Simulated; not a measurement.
An input for the program (H6PbCBr3N (CH3NH3PbBr3)):

The structure was built from a prototype and need not be the compound's stable phase.

```yaml
crystal:
  lattice:
    - [5.8217007782, 0.0333224089, 0.001878272]
    - [0.0333224089, 5.9397387748, -0.0024448972]
    - [0.001878272, -0.0024448972, 5.7563862504]
  atoms:
    - { symbol: C, position: [0.904754525, 0.9537580978, 0.9997996185] }
    - { symbol: "N", position: [0.1328530087, 0.0600692973, 0.0002298244] }
    - { symbol: H, position: [0.9287482693, 0.7701697465, 0.9989957668] }
    - { symbol: H, position: [0.2283001502, 1.0147136115, 0.8531324717] }
    - { symbol: H, position: [0.8109783471, 0.0069867529, 0.8432958432] }
    - { symbol: H, position: [0.1238728213, 0.2349113359, 0.0009987833] }
    - { symbol: H, position: [0.8107593714, 0.0059563642, 0.1567481887] }
    - { symbol: H, position: [0.228161022, 1.0138165528, 0.1468863364] }
    - { symbol: Pb, position: [0.4850996231, 0.4903567489, 0.4999852211] }
    - { symbol: Br, position: [0.4195502469, 0.5449258427, 4.9489e-06] }
    - { symbol: Br, position: [0.4408554398, -0.0133764983, 0.4997478357] }
    - { symbol: Br, position: [-0.0240141387, 0.4169056427, 0.4998727218] }
kpoints:
  mp_grid: { grid: [4, 4, 4] }
hamiltonian:
  xc: pbesol
scf:
  occupations: { method: fixed }
gw:
  n_empty_bands: 830
  ecut_chi: 150.0
  qp_bands: [v4, c4]
  qp_kpoints: band_edges
  screening: { model: contour_deformation }
```

```sh
dft run input.yaml --threads 3 --pin off --max-ram 92160MiB --backend cuda --events-out ev --progress --plain --runs-dir out --devices 1 --max-vram 13GiB  # rebuilt from the run's record
```

Estimate wall time and host memory on 1 × NVIDIA H100 80GB HBM3 (shared by 6 runs) with 3 threads of AMD EPYC 7R13 (Zen 3), shared host.

It took 3.7 min; on shared hardware allow 1.9 min to 7.4 min. Peak host memory was 7 GiB. The sizes that set the cost: 3881 plane waves a state, 36 irreducible k points, 855 bands summed, 821 plane waves in the screening and 7 SCF cycles.

The screening grows as filled bands × empty bands × pairs of k points, times the square of the screening basis for the matrix.

[Paths, hosts, dates, memory and timing lines, banners, echoed tables and standing remarks are left out of the program output.]

[Logs are printed without paths, hosts, clocks, repeated set-up lines and the standing remarks that a program may print on its own settings, such as how far it seeks lower states.]

[Runs of the session that timed out or met a known fault of the program may be left out.]

[Cells called generated may have been cut or substituted from an entry of the Crystallography Open Database or the Materials Project.]

[Hosts, paths, dates, database ids (printed as entryN), source tags and the programs' standing remarks are cut or masked in the printed files.]
